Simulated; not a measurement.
# CoSi2/Si/NiSi2: the effect of an inserted layer, part 4 of 7

The clean CoSi2/Si/NiSi2 junction against two with a changed interface. The lower electrode is CoSi2 fluorite(111), the upper one NiSi2 fluorite(111); the barrier is Si diamond(111) (whole bilayers). In the first transport cell, after relaxation, the nearest pair of electrode and barrier is Si–Si at 2.38 Å, along the normal, at the lower face and Si–Si at 2.36 Å, along the normal, at the upper one. Added layers are forced onto the same net, whatever their own spacing. All share a net of side 3.79 Å, which strains the lower electrode by +0.0 %, the upper one by -1.3 % and the barrier by -2.0 %, against typed lattice constants near PBE's. The first steps treat the bulk electrodes alone.

PBE DFT, plane waves, PAW files (the session's first sound run).

So far, transmission at the Fermi level (a spin, zone mean): step 5 (T(E) of the junction, inserted clean, atomic planes in the barrier 6) 0.0645; step 6 (conductance on a fine mesh, inserted clean, atomic planes in the barrier 6) 0.0667.

### 7. Relaxing the interfaces, 15 atoms, inserted 1 monolayer of Ti at the left face

This step: PBE DFT, plane waves, PAW files.

System of this step: CoSi2/1 monolayer of Ti/Si/NiSi2. The cell holds 15 atoms: 12 Si, 1 Co, 1 Ti and 1 Ni. Its edges and angles: a = 3.790 Å, b = 3.790 Å, c = 36.176 Å, α = 90.0°, β = 90.0°, γ = 120.0°. Vacuum lies along c.

The new interface needs a relaxation of its own, since bond lengths at the faces set the dipole and the overlap. A short slab in vacuum serves: only the barrier and the layers next to it are taken over, and later cells can add or drop layers in the barrier's middle. The dipole correction removes the field that unlike faces would set up across the vacuum.

The input, input.yaml:

```yaml
crystal:
  lattice:
    - [3.79, 0.0, 0.0]
    - [-1.895, 3.2822362803, 0.0]
    - [0.0, 0.0, 36.1760198426]
  atoms:
    - { symbol: Si, position: [0.33333333, 0.66666667, 0.2211409667] }
    - { symbol: Si, position: [0.0, 0.0, 0.2639130881] }
    - { symbol: Co, position: [0.33333333, 0.66666667, 0.2852991488] }
    - { symbol: Si, position: [0.66666667, 0.33333333, 0.3066852095] }
    - { symbol: Ti, position: [0.0, 0.0, 0.3531837351] }
    - { symbol: Si, position: [0.0, 0.0, 0.4294773686] }
    - { symbol: Si, position: [0.33333333, 0.66666667, 0.4516095347] }
    - { symbol: Si, position: [0.33333333, 0.66666667, 0.5180060331] }
    - { symbol: Si, position: [0.66666667, 0.33333333, 0.5401381992] }
    - { symbol: Si, position: [0.66666667, 0.33333333, 0.6065346976] }
    - { symbol: Si, position: [0.0, 0.0, 0.6286668637] }
    - { symbol: Si, position: [0.0, 0.0, 0.691415613] }
    - { symbol: Ni, position: [0.33333333, 0.66666667, 0.7132764681] }
    - { symbol: Si, position: [0.66666667, 0.33333333, 0.7351373232] }
    - { symbol: Si, position: [0.33333333, 0.66666667, 0.7788590333] }
kpoints:
  mp_grid: { grid: [8, 8, 1] }
scf:
  occupations: { method: fermi_dirac, width: 0.1 }
  max_iter: 150
hamiltonian:
  xc: pbe
efield:
  axis: 3
  dipole_correction: true
relax:
  f_tol: 0.04
  max_steps: 60
output:
  forces: true
```

Started as:

```console
$ dft run input.yaml --threads 8 --pin off --max-ram 24576MiB --backend cpu --events-out ev --progress --plain --runs-dir out
```

Numbers of over 12 decimals in the logs are rounded to 6 here.

What it wrote:

```text
[...]
Crystal: 15 atoms, lattice volume = 450.018 Å³
Basis set: ecut = 420 eV, 8797 PW (Γ), exchange–correlation on 54×54×486 points (8 copies of the dense FFT grid, shifted against one another)
Bands: 63, of which v1, the nominal top of the filled ones, is band 48 counted from 1 (47 counted from 0)
Symmetry: 6 space group operations
[...]
k-points: 10 of 64 (time reversal used)
[...]
SCF iter   1: F=—  HF=-21093.692731 eV  |F-HF|=—  |Δ(HF+E_count)|=         —  Δρ=9.90e-3  dr2=1.12e1  ethr=1.77e-3  p=0.020 e·Å  D=7.95e-3 V/Å  ΔV_dip=-0.29 eV  dr2_dipole=8.73e0  V_vac-E_F(+/−)=4.67/4.96 eV  ⟨swp⟩=11.0  Hψ=3591  notcnv=0
[...]
SCF iter   7: F=-21093.547789 eV  HF=-21093.547806 eV  |F-HF|=1.69e-5  |Δ(HF+E_count)|=   1.79e-5  Δρ=2.56e-5  dr2=1.49e-5  ethr=4.21e-8  p=-0.004 e·Å  D=-1.68e-3 V/Å  ΔV_dip=0.06 eV  dr2_dipole=3.81e-6  V_vac-E_F(+/−)=5.28/5.22 eV  ⟨swp⟩=3.8  Hψ=2542  notcnv=0
SCF 1 converged in 7 iterations: F = -21093.547789 eV  dr2 = 1.49e-5
[...]
relax step   1: F+E_penalty+E_count = -21093.54778889 eV  Δ(F+E_penalty+E_count) = +0.000e0 eV  max|allowed force component| = 1.095e0 eV/Å  Δτ_max = 0.0000 Å  (7 SCF iters, dr2 threshold 4.00e-5 eV, accepted)
[...]
SCF iter   1: F=—  HF=-21094.413000 eV  |F-HF|=—  |Δ(HF+E_count)|=         —  Δρ=1.92e-2  dr2=2.65e1  ethr=3.10e-3  p=-0.004 e·Å  D=-1.68e-3 V/Å  ΔV_dip=0.06 eV  dr2_dipole=1.19e1  V_vac-E_F(+/−)=5.45/5.39 eV  ⟨swp⟩=6.0  Hψ=2129  notcnv=0  defer=4
[...]
SCF iter   7: F=-21094.098535 eV  HF=-21094.098591 eV  |F-HF|=5.56e-5  |Δ(HF+E_count)|=   4.30e-5  Δρ=7.71e-5  dr2=6.82e-5  ethr=7.89e-8  p=0.001 e·Å  D=3.84e-4 V/Å  ΔV_dip=-0.01 eV  dr2_dipole=1.67e-5  V_vac-E_F(+/−)=5.33/5.34 eV  ⟨swp⟩=4.2  Hψ=2754  notcnv=0
SCF 2 converged in 7 iterations: F = -21094.098535 eV  dr2 = 6.82e-5
relax step   2: F+E_penalty+E_count = -21094.09853512 eV  Δ(F+E_penalty+E_count) = -5.507e-1 eV  max|allowed force component| = 7.766e-1 eV/Å  Δτ_max = 0.1948 Å  (7 SCF iters, dr2 threshold 7.49e-5 eV, accepted)
SCF iter   1: F=—  HF=-21094.426147 eV  |F-HF|=—  |Δ(HF+E_count)|=         —  Δρ=1.49e-2  dr2=1.21e1  ethr=3.10e-3  p=0.001 e·Å  D=3.83e-4 V/Å  ΔV_dip=-0.01 eV  dr2_dipole=4.01e0  V_vac-E_F(+/−)=5.45/5.46 eV  ⟨swp⟩=5.0  Hψ=2024  notcnv=0  defer=8
[...]
SCF iter   7: F=-21094.232171 eV  HF=-21094.232178 eV  |F-HF|=7.14e-6  |Δ(HF+E_count)|=   1.54e-6  Δρ=4.59e-5  dr2=1.21e-5  ethr=3.97e-8  p=-0.002 e·Å  D=-6.86e-4 V/Å  ΔV_dip=0.02 eV  dr2_dipole=3.33e-6  V_vac-E_F(+/−)=5.38/5.36 eV  ⟨swp⟩=4.0  Hψ=2721  notcnv=0
SCF 3 converged in 7 iterations: F = -21094.232171 eV  dr2 = 1.21e-5
relax step   3: F+E_penalty+E_count = -21094.23217085 eV  Δ(F+E_penalty+E_count) = -1.336e-1 eV  max|allowed force component| = 4.835e-1 eV/Å  Δτ_max = 0.1910 Å  (7 SCF iters, dr2 threshold 3.77e-5 eV, accepted)
[...]
relax step   4: F+E_penalty+E_count = -21094.22700590 eV  Δ(F+E_penalty+E_count) = +5.165e-3 eV  max|allowed force component| = 3.902e-1 eV/Å  Δτ_max = 0.1885 Å  (7 SCF iters, dr2 threshold 9.06e-5 eV, rejected (line search))
[...]
relax step   5: F+E_penalty+E_count = -21094.27238958 eV  Δ(F+E_penalty+E_count) = -4.022e-2 eV  max|allowed force component| = 7.318e-2 eV/Å  Δτ_max = 0.0905 Å  (10 SCF iters, accepted)
SCF iter   1: F=—  HF=-21094.279355 eV  |F-HF|=—  |Δ(HF+E_count)|=         —  Δρ=1.82e-3  dr2=1.04e-1  ethr=5.06e-4  p=-0.009 e·Å  D=-3.60e-3 V/Å  ΔV_dip=0.13 eV  dr2_dipole=3.65e-2  V_vac-E_F(+/−)=5.42/5.29 eV  ⟨swp⟩=3.1  Hψ=1412  notcnv=0  defer=16
[...]
SCF iter   9: F=-21094.275651 eV  HF=-21094.275651 eV  |F-HF|=1.89e-10  |Δ(HF+E_count)|=   1.16e-7  Δρ=1.84e-6  dr2=1.73e-8  ethr=1.05e-10  p=-0.008 e·Å  D=-3.39e-3 V/Å  ΔV_dip=0.12 eV  dr2_dipole=9.45e-10  V_vac-E_F(+/−)=5.41/5.29 eV  ⟨swp⟩=4.8  Hψ=2044  notcnv=0
SCF 6 converged in 9 iterations: F = -21094.275651 eV  dr2 = 1.73e-8
relax step   6: F+E_penalty+E_count = -21094.27565054 eV  Δ(F+E_penalty+E_count) = -3.261e-3 eV  max|allowed force component| = 1.895e-2 eV/Å  Δτ_max = 0.0465 Å  (9 SCF iters, accepted)
SCF converged after 9 iterations
Free energy (F): -21094.275651 eV
[...]
Internal energy: -21094.035652 eV  (E = F + TS)
E sigma→0 (E₀):  -21094.155651 eV
Entropy (-TS):   -0.239998 eV (-16.000 meV/atom)
Fermi energy:    2.606896 eV
Dipole field:    D = -0.003361 V/Å  (p = -0.008359 e·Å, saw-weighted, corrected)
Work function:   Φ+ = 5.4107 eV   Φ− = 5.2892 eV
[...]
--- Forces (eV/Å), atoms counted from 1 ---
  atom   1  Si    -0.00000000     0.00000000     0.00149593
  atom   2  Si     0.00000000     0.00000000    -0.00031314
  atom   3  Co     0.00000000    -0.00000000     0.00812428
  atom   4  Si     0.00000000     0.00000000     0.00758702
  atom   5  Ti     0.00000000     0.00000000    -0.00266955
  atom   6  Si     0.00000000    -0.00000000     0.00041581
  atom   7  Si     0.00000000     0.00000000     0.00173044
  atom   8  Si     0.00000000    -0.00000000    -0.00505906
  atom   9  Si     0.00000000     0.00000000     0.00127050
  atom  10  Si     0.00000000    -0.00000000    -0.00183308
  atom  11  Si    -0.00000000     0.00000000    -0.00704224
  atom  12  Si     0.00000000     0.00000000     0.01625528
  atom  13  Ni     0.00000000    -0.00000000    -0.01894899
  atom  14  Si     0.00000000    -0.00000000     0.00340552
  atom  15  Si     0.00000000    -0.00000000    -0.00443189
  max |Σ_I F_I| component: 1.32e-5 eV/Å
--- Relaxed structure (6 steps of the walk, 5 accepted, 0 SCFs on fresh bases) ---
  F+E_penalty+E_count = -21094.27565054 eV   max|allowed force component| = 1.895e-2 eV/Å
  atoms:
    - { symbol: Si, position: [0.333333, 0.666667, 0.233264] }
    - { symbol: Si, position: [1.9737298228195835e-17, -3.2895497012527144e-17, 0.271167] }
    - { symbol: Co, position: [0.333333, 0.666667, 0.298999] }
    - { symbol: Si, position: [0.666667, 0.333333, 0.315701] }
    - { symbol: Ti, position: [1.9737298228195832e-17, -3.289549701252715e-17, 0.351130] }
    - { symbol: Si, position: [1.973729822819582e-17, -3.2895497012527175e-17, 0.422590] }
    - { symbol: Si, position: [0.333333, 0.666667, 0.446295] }
    - { symbol: Si, position: [0.333333, 0.666667, 0.511895] }
    - { symbol: Si, position: [0.666667, 0.333333, 0.534801] }
    - { symbol: Si, position: [0.666667, 0.333333, 0.600389] }
    - { symbol: Si, position: [1.9737298228195817e-17, -3.289549701252718e-17, 0.623146] }
    - { symbol: Si, position: [1.9737298228195814e-17, -3.289549701252719e-17, 0.688313] }
    - { symbol: Ni, position: [0.333333, 0.666667, 0.713137] }
    - { symbol: Si, position: [0.666667, 0.333333, 0.735152] }
    - { symbol: Si, position: [0.333333, 0.666667, 0.777365] }
```

Run time: 19 s. Hardware: 8 threads of Arm Neoverse V2, shared host; peak memory 1.5 GiB; 2.3 min of CPU time.

Relaxation path:

```csv
step,energy less that of the first step (eV),largest force component (eV/Å)
1,0.0000,1.0949
2,-0.5507,0.7766
3,-0.6844,0.4835
4,-0.6792,0.3902
5,-0.7246,0.0732
6,-0.7279,0.0189
```

Relaxation step 4 was tried and not accepted.

Forces are held to the 6 operations that the run works with; a distortion that breaks them can't arise in this run.

The atoms that moved most (Å):

```csv
atom,dx,dy,dz,length
Co3,0.000,0.000,0.496,0.496
Si1,0.000,0.000,0.439,0.439
Si4,0.000,0.000,0.326,0.326
Si2,0.000,0.000,0.262,0.262
Si6,0.000,0.000,-0.249,0.249
Si10,0.000,0.000,-0.222,0.222
Si8,0.000,0.000,-0.221,0.221
Si11,0.000,0.000,-0.200,0.200
```

This step gave:

```yaml
free_energy: -21094.2757 eV
fermi_energy: 2.607 eV
work_function_upper_face: 5.411 eV
work_function_lower_face: 5.289 eV
dipole_moment: -0.008359 e·Å
dipole_field: -0.003361 V/Å
```

The largest force component on a free atom ends at 0.019 eV/Å. The work functions of the outer faces are 5.29 and 5.41 eV.

(Continued in part 5 of 7.)

[Logs are printed without paths, hosts, clocks, repeated set-up lines and the standing remarks that a program may print on its own settings, such as how far it seeks lower states.]

[Hosts, paths, dates, database ids (printed as entryN), source tags and the programs' standing remarks are cut or masked in the printed files.]
